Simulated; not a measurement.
# Simulated STM of Cu(110) with every third atom of each close-packed row removed

What would an STM show on Cu(110) with every third atom of each close-packed row removed at several biases?

Method: plane-wave DFT, PBE-D3(BJ), built-in PAW, in the first sound run; inputs show where later runs differ.

Report form: the programs' logs are mostly left out.

### Step 1. Starting point

The cell holds 14 atoms: 14 Cu. Cell: a = 3.610 Å, b = 7.658 Å, c = 22.105 Å, α = 90.0°, β = 90.0°, γ = 90.0°. Vacuum lies along c.

### Step 2. Relaxation

The structure is relaxed first, because levels and dipoles at a surface follow the positions of the outer atoms.

The input, input.yaml:

```yaml
crystal:
  lattice:
    - [3.61, 0.0, 0.0]
    - [0.0, 7.6579664403, 0.0]
    - [0.0, 0.0, 22.1053109602]
  atoms:
    - { symbol: Cu, position: [0.0, 0.0, 0.384522978] }
    - { symbol: Cu, position: [0.0, 0.33333333, 0.384522978] }
    - { symbol: Cu, position: [0.0, 0.66666667, 0.384522978] }
    - { symbol: Cu, position: [0.5, 0.16666667, 0.442261489] }
    - { symbol: Cu, position: [0.5, 0.5, 0.442261489] }
    - { symbol: Cu, position: [0.5, 0.83333333, 0.442261489] }
    - { symbol: Cu, position: [0.0, 0.0, 0.5] }
    - { symbol: Cu, position: [0.0, 0.33333333, 0.5] }
    - { symbol: Cu, position: [0.0, 0.66666667, 0.5] }
    - { symbol: Cu, position: [0.5, 0.16666667, 0.557738511] }
    - { symbol: Cu, position: [0.5, 0.5, 0.557738511] }
    - { symbol: Cu, position: [0.5, 0.83333333, 0.557738511] }
    - { symbol: Cu, position: [0.0, 0.0, 0.615477022] }
    - { symbol: Cu, position: [0.0, 0.33333333, 0.615477022] }
kpoints:
  mp_grid: { grid: [8, 4, 1] }
hamiltonian:
  xc: pbe
  dispersion: d3bj
scf:
  occupations: { method: fermi_dirac, width: 0.1 }
  convergence: { dr2_threshold: 1.0e-08 }
efield:
  axis: 3
  dipole_correction: true
  ramp_position: 0.97
  ramp_width: 0.06
relax:
  f_tol: 0.015
  max_steps: 90
  constraints: [{ sites: [0, 1, 2, 3, 4, 5] }]
output:
  write_potential: true
  write_density: true
  volumetric_format: npy
```

The run is started by

```
$ dft run input.yaml --threads 4 --pin off --max-ram 12288MiB --backend cpu --events-out ev --progress --plain --runs-dir out
```

Run time: 3.7 min. Hardware: 4 threads of Arm Neoverse V1, shared host; peak memory 2.5 GiB.

Step by step:

```csv
step,energy less that of the first step (eV),largest force component (eV/Å)
1,0.0000,0.6096
2,-0.0671,0.3684
3,-0.1054,0.0623
4,-0.1062,0.0091
```

Forces are held to the 4 operations that the run works with; a distortion that breaks them can't arise in this run.

The atoms that moved most (Å):

```csv
atom,dx,dy,dz,length
Cu13,0.000,0.007,-0.159,0.159
Cu14,0.000,-0.007,-0.159,0.159
Cu9,0.000,0.000,0.056,0.056
Cu8,0.000,0.010,-0.040,0.041
Cu7,0.000,-0.010,-0.040,0.041
Cu11,0.000,0.011,-0.020,0.023
Cu12,0.000,-0.011,-0.020,0.023
```

This step gave:

| Item | Value |
| --- | --- |
| energy at zero smearing | -92751.7322 eV |
| work function, upper face | 4.313 eV |
| work function, lower face | 4.387 eV |
| dipole along the normal | 0.01130 e·Å |
| step between the vacuum levels | -0.07393 eV |

The relaxation took 4 steps and lowered the energy by 0.11 eV; the largest force on the free atoms ends at 0.0091 eV/Å.

The work function of the upper face is 4.31 eV.

### Step 3. Images and spectra

This step: plane-wave DFT, PBE-D3(BJ), built-in PAW; Tersoff-Hamann images.

In the Tersoff-Hamann model the current follows the density of the states between the Fermi level and the bias, at the tip's place. That density is a faint tail, so the mesh is dense, empty bands are added and converged tightly, and narrow windows give the spectrum.

The input, input.yaml:

```yaml
crystal:
  lattice:
    - [3.61, 0.0, 0.0]
    - [0.0, 7.6579664403, 0.0]
    - [0.0, 0.0, 22.1053109602]
  atoms:
    - { symbol: Cu, position: [0.0, 1.7e-09, 0.384522978] }
    - { symbol: Cu, position: [0.0, 0.3333333317, 0.384522978] }
    - { symbol: Cu, position: [0.0, 0.6666666667, 0.384522978] }
    - { symbol: Cu, position: [0.5, 0.1666666667, 0.442261489] }
    - { symbol: Cu, position: [0.5, 0.5000000017, 0.442261489] }
    - { symbol: Cu, position: [0.5, 0.8333333317, 0.442261489] }
    - { symbol: Cu, position: [0.0, -0.0013476097, 0.4982042563] }
    - { symbol: Cu, position: [0.0, 0.3346809431, 0.4982042563] }
    - { symbol: Cu, position: [0.0, 0.6666666667, 0.5025149922] }
    - { symbol: Cu, position: [0.5, 0.1666666667, 0.5575795012] }
    - { symbol: Cu, position: [0.5, 0.501404323, 0.5568154123] }
    - { symbol: Cu, position: [0.5, 0.8319290103, 0.5568154123] }
    - { symbol: Cu, position: [0.0, 0.0008940093, 0.6082949075] }
    - { symbol: Cu, position: [0.0, 0.332439324, 0.6082949075] }
kpoints:
  mp_grid: { grid: [16, 8, 1] }
hamiltonian:
  xc: pbe
  dispersion: d3bj
scf:
  occupations: { method: fermi_dirac, width: 0.05 }
  convergence: { dr2_threshold: 1.0e-09 }
  n_extra_bands: 28
efield:
  axis: 3
  dipole_correction: true
  ramp_position: 0.97
  ramp_width: 0.06
output:
  band_densities:
    - { e_range: [-0.3, 0] }
    - { e_range: [-1.0, 0] }
    - { e_range: [-2.0, 0] }
    - { e_range: [0, 0.3] }
    - { e_range: [0, 1.0] }
    - { e_range: [0, 2.0] }
    - { e_range: [-2.0, -1.8] }
    - { e_range: [-1.8, -1.6] }
    - { e_range: [-1.6, -1.4] }
    - { e_range: [-1.4, -1.2] }
    - { e_range: [-1.2, -1.0] }
    - { e_range: [-1.0, -0.8] }
    - { e_range: [-0.8, -0.6] }
    - { e_range: [-0.6, -0.4] }
    - { e_range: [-0.4, -0.2] }
    - { e_range: [-0.2, 0.0] }
    - { e_range: [0.0, 0.2] }
    - { e_range: [0.2, 0.4] }
    - { e_range: [0.4, 0.6] }
    - { e_range: [0.6, 0.8] }
    - { e_range: [0.8, 1.0] }
    - { e_range: [1.0, 1.2] }
    - { e_range: [1.2, 1.4] }
    - { e_range: [1.4, 1.6] }
    - { e_range: [1.6, 1.8] }
    - { e_range: [1.8, 2.0] }
  band_residual_tolerance: 0.0001
  dos: { projected: true, e_range: [-5, 4] }
  write_potential: true
  write_density: true
  volumetric_format: npy
```

Wall time 5.1 min (4 threads); peak memory 5.2 GiB.

This step gave:

- energy at zero smearing: -92751.7949 eV
- work function, upper face: 4.327 eV
- work function, lower face: 4.400 eV
- dipole along the normal: 0.01119 e·Å
- decay constant at -0.3 V: 1.212 Å⁻¹
- decay constant at -1 V: 1.183 Å⁻¹
- decay constant at -2 V: 1.216 Å⁻¹
- decay constant at +0.3 V: 1.197 Å⁻¹
- decay constant at +1 V: 1.033 Å⁻¹
- decay constant at +2 V: 0.9284 Å⁻¹
- step between the vacuum levels: -0.07326 eV

Tip height over the top atom over a1 and a2. Constant current at the density 1.089e-05 e/Å^3, sample bias +0.3 V.

Ten even steps from '0' (3.07 Å) to '9' (3.65 Å):
```
9999999888888888888999999
8888888888888888888888888
7777777777777777777777777
6666666666666666666666666
4444444455555555554444444
3333333333333333333333333
1111112222222222222211111
0000001111111111111100000
0000000001111111100000000
0000001111111111111100000
1111112222222222222211111
3333333333333333333333333
4444444455555555554444444
6666666666666666666666666
7777777777777777777777777
8888888888888888888888888
9999999888888888888999999
9999999999999999999999999
9999999999999999999999999
9999999999999999999999999
9999999999999999999999999
9999999999999999999999999
9999999999999999999999999
9999999999999999999999999
9999999999999999999999999
9999999999999999999999999
9999999999999999999999999
```
Columns: a1 from 0 to 0.96; rows upwards: a2 from 0 to 0.963.

Tip height over the top atom over a1 and a2. Constant current at the density 3.960e-04 e/Å^3, sample bias +2 V.

Ten even steps from '_' (3.00 Å) to '@' (3.75 Å):
```
%%%%%%%%%%%%%%########################%%%%%%%%%%%%
################********************##############
####**************++++++++++++++++**************##
++++++++++++++++++================++++++++++++++++
==============------------------------============
--------::::::::::::::::::::::::::::::::::::------
..................................................
__________________________________________________
__________________________________________________
__________________________________________________
..................................................
--------::::::::::::::::::::::::::::::::::::------
==============------------------------============
++++++++++++++++++================++++++++++++++++
####**************++++++++++++++++**************##
################********************##############
%%%%%%%%%%%%%%########################%%%%%%%%%%%%
@@@@@@@@%%%%%%%%%%################%%%%%%%%%%@@@@@@
@@@@@@@@@@@@%%%%%%%%%%########%%%%%%%%%%@@@@@@@@@@
@@@@@@@@@@@@@@%%%%%%%%%%%%%%%%%%%%%%%%@@@@@@@@@@@@
@@@@@@@@@@@@@@%%%%%%%%%%%%%%%%%%%%%%%%@@@@@@@@@@@@
@@@@@@@@@@@@@@@@%%%%%%%%%%%%%%%%%%%%@@@@@@@@@@@@@@
@@@@@@@@@@@@@@@@%%%%%%%%%%%%%%%%%%%%@@@@@@@@@@@@@@
@@@@@@@@@@@@@@%%%%%%%%%%%%%%%%%%%%%%%%@@@@@@@@@@@@
@@@@@@@@@@@@@@%%%%%%%%%%%%%%%%%%%%%%%%@@@@@@@@@@@@
@@@@@@@@@@@@%%%%%%%%%%########%%%%%%%%%%@@@@@@@@@@
@@@@@@@@%%%%%%%%%%################%%%%%%%%%%@@@@@@
```
Columns: a1 from 0 to 0.96; rows upwards: a2 from 0 to 0.963.

Tip height over the top atom over a1 and a2. Constant current at the density 5.779e-05 e/Å^3, sample bias -1 V.

Ten even steps from '_' (3.06 Å) to '@' (3.69 Å):
```
@@@@%%%%%%%%%%%%####################%%%%%%%%%%%%@@
%%%%%%%%%%############********############%%%%%%%%
############****************************##########
**********++++++++++++++====++++++++++++++********
++++================------------================++
--------------::::::::::::::::::::::::------------
::::::::....................................::::::
......________________________________________....
__________________________________________________
......________________________________________....
::::::::....................................::::::
--------------::::::::::::::::::::::::------------
++++================------------================++
**********++++++++++++++====++++++++++++++********
############****************************##########
%%%%%%%%%%############********############%%%%%%%%
@@@@%%%%%%%%%%%%####################%%%%%%%%%%%%@@
@@@@@@@@@@@@%%%%%%%%%%########%%%%%%%%%%@@@@@@@@@@
@@@@@@@@@@@@@@%%%%%%%%%%%%%%%%%%%%%%%%@@@@@@@@@@@@
@@@@@@@@@@@@@@@@%%%%%%%%%%%%%%%%%%%%@@@@@@@@@@@@@@
@@@@@@@@@@@@@@@@%%%%%%%%%%%%%%%%%%%%@@@@@@@@@@@@@@
@@@@@@@@@@@@@@@@%%%%%%%%%%%%%%%%%%%%@@@@@@@@@@@@@@
@@@@@@@@@@@@@@@@%%%%%%%%%%%%%%%%%%%%@@@@@@@@@@@@@@
@@@@@@@@@@@@@@@@%%%%%%%%%%%%%%%%%%%%@@@@@@@@@@@@@@
@@@@@@@@@@@@@@@@%%%%%%%%%%%%%%%%%%%%@@@@@@@@@@@@@@
@@@@@@@@@@@@@@%%%%%%%%%%%%%%%%%%%%%%%%@@@@@@@@@@@@
@@@@@@@@@@@@%%%%%%%%%%########%%%%%%%%%%@@@@@@@@@@
```
Columns: a1 from 0 to 0.96; rows upwards: a2 from 0 to 0.963.

Tip height over the top atom over a1 and a2. Constant current at the density 7.976e-05 e/Å^3, sample bias -2 V.

Values in Å, 12 rows by 16 columns, each cell a mean:
```
3.61 3.60 3.59 3.57 3.56 3.53 3.52 3.50 3.50 3.51 3.52 3.54 3.56 3.58 3.60 3.60
3.47 3.47 3.46 3.44 3.42 3.40 3.39 3.38 3.37 3.38 3.39 3.41 3.43 3.45 3.46 3.47
3.28 3.27 3.26 3.25 3.24 3.22 3.21 3.20 3.20 3.20 3.21 3.23 3.24 3.26 3.27 3.27
3.12 3.11 3.11 3.10 3.09 3.08 3.07 3.06 3.06 3.06 3.07 3.08 3.09 3.10 3.11 3.11
3.17 3.17 3.16 3.15 3.14 3.12 3.11 3.11 3.11 3.11 3.12 3.13 3.14 3.15 3.16 3.17
3.37 3.36 3.35 3.34 3.32 3.31 3.29 3.28 3.28 3.28 3.30 3.31 3.33 3.35 3.36 3.37
3.54 3.54 3.52 3.51 3.49 3.47 3.45 3.44 3.44 3.45 3.46 3.48 3.50 3.52 3.53 3.54
3.64 3.64 3.63 3.61 3.59 3.57 3.55 3.54 3.54 3.54 3.56 3.58 3.60 3.62 3.63 3.64
3.69 3.68 3.67 3.66 3.63 3.61 3.59 3.58 3.58 3.58 3.60 3.62 3.64 3.66 3.68 3.69
3.70 3.69 3.68 3.66 3.64 3.62 3.60 3.59 3.58 3.59 3.61 3.63 3.65 3.67 3.69 3.69
3.70 3.69 3.68 3.66 3.64 3.62 3.60 3.59 3.58 3.59 3.60 3.63 3.65 3.67 3.68 3.69
3.68 3.67 3.66 3.64 3.62 3.60 3.58 3.57 3.57 3.57 3.59 3.61 3.63 3.65 3.67 3.67
```
Columns: a1 from 0 to 0.96; rows upwards: a2 from 0 to 0.963.

Density over a1 and a2. Constant height 3.5 Å over the top atom, sample bias +2 V.

Values in units of 1e-4 e/Å³, 12 rows by 16 columns, each cell a mean:
```
4.9 4.9 4.8 4.6 4.4 4.2 4.1 4.0 4.0 4.0 4.1 4.3 4.5 4.7 4.8 4.9
3.6 3.6 3.5 3.5 3.3 3.2 3.2 3.1 3.1 3.1 3.2 3.3 3.4 3.5 3.6 3.6
2.5 2.5 2.5 2.4 2.4 2.4 2.3 2.3 2.3 2.3 2.3 2.4 2.4 2.5 2.5 2.5
2.0 2.0 1.9 1.9 1.9 1.9 1.9 1.9 1.9 1.9 1.9 1.9 1.9 1.9 1.9 2.0
2.1 2.1 2.1 2.1 2.1 2.0 2.0 2.0 2.0 2.0 2.0 2.0 2.1 2.1 2.1 2.1
3.0 3.0 2.9 2.9 2.8 2.7 2.7 2.6 2.6 2.6 2.7 2.7 2.8 2.9 2.9 3.0
4.2 4.2 4.1 4.0 3.8 3.7 3.6 3.5 3.5 3.5 3.6 3.8 3.9 4.0 4.1 4.2
5.4 5.3 5.2 5.0 4.8 4.6 4.4 4.3 4.3 4.4 4.5 4.7 4.9 5.1 5.3 5.4
6.1 6.1 5.9 5.7 5.4 5.1 4.9 4.8 4.7 4.8 5.0 5.2 5.5 5.7 6.0 6.1
6.3 6.3 6.1 5.8 5.5 5.3 5.0 4.9 4.8 4.9 5.1 5.4 5.6 5.9 6.2 6.3
6.3 6.2 6.0 5.8 5.5 5.2 5.0 4.9 4.8 4.9 5.1 5.3 5.6 5.9 6.1 6.2
5.9 5.8 5.7 5.4 5.2 5.0 4.8 4.6 4.6 4.7 4.8 5.0 5.3 5.5 5.7 5.9
```
Columns: a1 from 0 to 0.96; rows upwards: a2 from 0 to 0.963.

Local density of states 4 A over the top atom against energy, zero at the Fermi level; values in e/(Å³ eV):

```csv
energy (eV),mean over the cell,over Cu (atom 13)
-1.90,7.9e-6,1.2e-5
-1.70,6.1e-6,8.4e-6
-1.50,4.5e-6,7.8e-6
-1.30,2.1e-6,3.5e-6
-1.10,8.9e-6,1.3e-5
-0.90,3.5e-5,5.0e-5
-0.70,1.8e-5,2.5e-5
-0.50,1.4e-5,2.0e-5
-0.30,7.9e-6,1.1e-5
-0.10,1.5e-5,1.9e-5
0.10,1.3e-5,1.7e-5
0.30,1.2e-5,1.5e-5
0.50,1.5e-5,2.3e-5
0.70,1.3e-5,2.0e-5
0.90,7.1e-5,9.6e-5
1.10,1.6e-4,2.1e-4
1.30,1.7e-4,2.4e-4
1.50,1.4e-4,1.9e-4
1.70,7.5e-5,1.1e-4
1.90,1.2e-4,1.5e-4
```

States from 0 to 0.3 eV. Table of planar mean of the window's density by height over the top atom:

```csv
height over the top atom (Å),planar mean of the window's density (e/Å³)
1.50,9.3e-4
1.75,5.6e-4
2.00,3.3e-4
2.25,1.9e-4
2.50,1.1e-4
2.75,6.2e-5
3.00,3.5e-5
3.25,2.0e-5
3.50,1.1e-5
3.75,6.0e-6
4.00,3.3e-6
4.25,1.8e-6
4.50,9.9e-7
4.75,5.4e-7
5.00,2.9e-7
5.25,1.6e-7
5.50,8.7e-8
5.75,4.7e-8
6.00,2.6e-8
6.25,1.4e-8
6.50,7.6e-9
6.75,4.2e-9
7.00,2.3e-9
```

Projected DOS per atom over height of the atomic layer and energy from the Fermi level. Layers: Cu3 Cu3 Cu3 Cu3 Cu2 from below.

Values in states/eV, 22 rows by 5 columns, each cell a mean:
```
0.05 0.05 0.05 0.07 0.15
0.07 0.07 0.05 0.09 0.10
0.13 0.10 0.09 0.11 0.20
0.14 0.13 0.10 0.14 0.20
0.18 0.15 0.13 0.15 0.21
0.23 0.18 0.17 0.18 0.21
0.25 0.21 0.16 0.20 0.26
0.23 0.22 0.21 0.21 0.24
0.25 0.18 0.20 0.20 0.23
0.29 0.25 0.26 0.26 0.26
0.32 0.25 0.27 0.24 0.34
0.46 0.28 0.39 0.27 0.57
0.64 0.41 0.49 0.55 0.97
6.65 3.87 3.35 3.91 7.06
5.41 3.26 3.39 4.00 5.11
3.84 2.55 2.91 3.13 3.61
3.40 3.82 3.74 3.84 2.80
2.47 3.47 2.69 3.26 2.66
1.05 2.68 1.95 2.31 1.19
0.82 2.41 2.75 2.01 0.97
0.59 1.32 2.06 1.08 0.44
0.25 0.65 0.80 0.56 0.23
```
Columns: height of the atomic layer (Å) from 8.5 to 13.4 (not evenly spaced); rows upwards: energy from the Fermi level (eV) from -4.97 to 3.92.

Band density in the cb plane at fractional x = 0.000, with atoms of Cu within 0.2 Å of it.

Ten steps, logarithmic in the rise over the least value, from '0' (0.00 Å⁻³) to '9' (0.13 Å⁻³), each cell a mean:
```
00000000000012347852224886322587432100000000
00000000000012334432222443222344432100000000
00000000000012333332222222222333321100000000
00000000000012333332222222222333211000000000
00000000000012333332222223322222110000000000
00000000000012345632223565322221100000000000
00000000000113458962224897322211100000000000
00000000000012447852224786322211100000000000
00000000000012334432223343322222110000000000
00000000000012333332222222222222211000000000
00000000000012333332222222222333321000000000
00000000000012333332222222222344332100000000
00000000000012345642223664222465432100000000
00000000000012458962235996322698532100000000
00000000000012447852235885222587432100000000
00000000000012334432223433222344332100000000
00000000000012333332222222221223321100000000
00000000000012333332222222222223321100000000
00000000000012333332223222222233322100000000
00000000000012345642224664222466432100000000
00000000000012458962236996322698532100000000
```
Columns run along c (16.0 Å, from fractional 0.11 to 0.83 of the cell), rows up along b (7.7 Å). Atoms in or near the plane, at fractional coordinates: Cu at (0.38, 0.00), Cu at (0.38, 0.33), Cu at (0.38, 0.67), Cu at (0.50, 0.00), Cu at (0.50, 0.33), Cu at (0.50, 0.67), Cu at (0.61, 0.00), Cu at (0.61, 0.33).

Band density in the cb plane at fractional x = 0.000, with atoms of Cu within 0.2 Å of it.

Ten steps, logarithmic in the rise over the least value, from '0' (0.00 × 1e-1 Å⁻³) to '9' (7.19 × 1e-1 Å⁻³), each cell a mean:
```
00000000000012457852125886312587542100000000
00000000000012334421122443212344432100000000
00000000000011222221111221111223221000000000
00000000000011222221111222111222211000000000
00000000000011233321112222211111110000000000
00000000000012335631113564221111000000000000
00000000000012348952114897321110000000000000
00000000000012347742113786321111000000000000
00000000000012234421112343211111100000000000
00000000000011222221111222211111110000000000
00000000000011222221111121111222211000000000
00000000000012233321112222112233321100000000
00000000000012346631124664212465432100000000
00000000000012468963136997313799642100000000
00000000000012457852135886313687532100000000
00000000000012334421123342211244322100000000
00000000000012222221112222111112221100000000
00000000000012222221112221111112221100000000
00000000000012233321122222111223221100000000
00000000000012345642124664212466432100000000
00000000000012458963136997313799642100000000
```
Columns run along c (16.0 Å, from fractional 0.11 to 0.83 of the cell), rows up along b (7.7 Å). Atoms in or near the plane, at fractional coordinates: Cu at (0.38, 0.00), Cu at (0.38, 0.33), Cu at (0.38, 0.67), Cu at (0.50, 0.00), Cu at (0.50, 0.33), Cu at (0.50, 0.67), Cu at (0.61, 0.00), Cu at (0.61, 0.33).

(Continued in part 2 of 2.)

[Logs are printed without paths, hosts, clocks, repeated set-up lines and the standing remarks that a program may print on its own settings, such as how far it seeks lower states.]

[Hosts, paths, dates, database ids (printed as entryN), source tags and the programs' standing remarks are cut or masked in the printed files.]
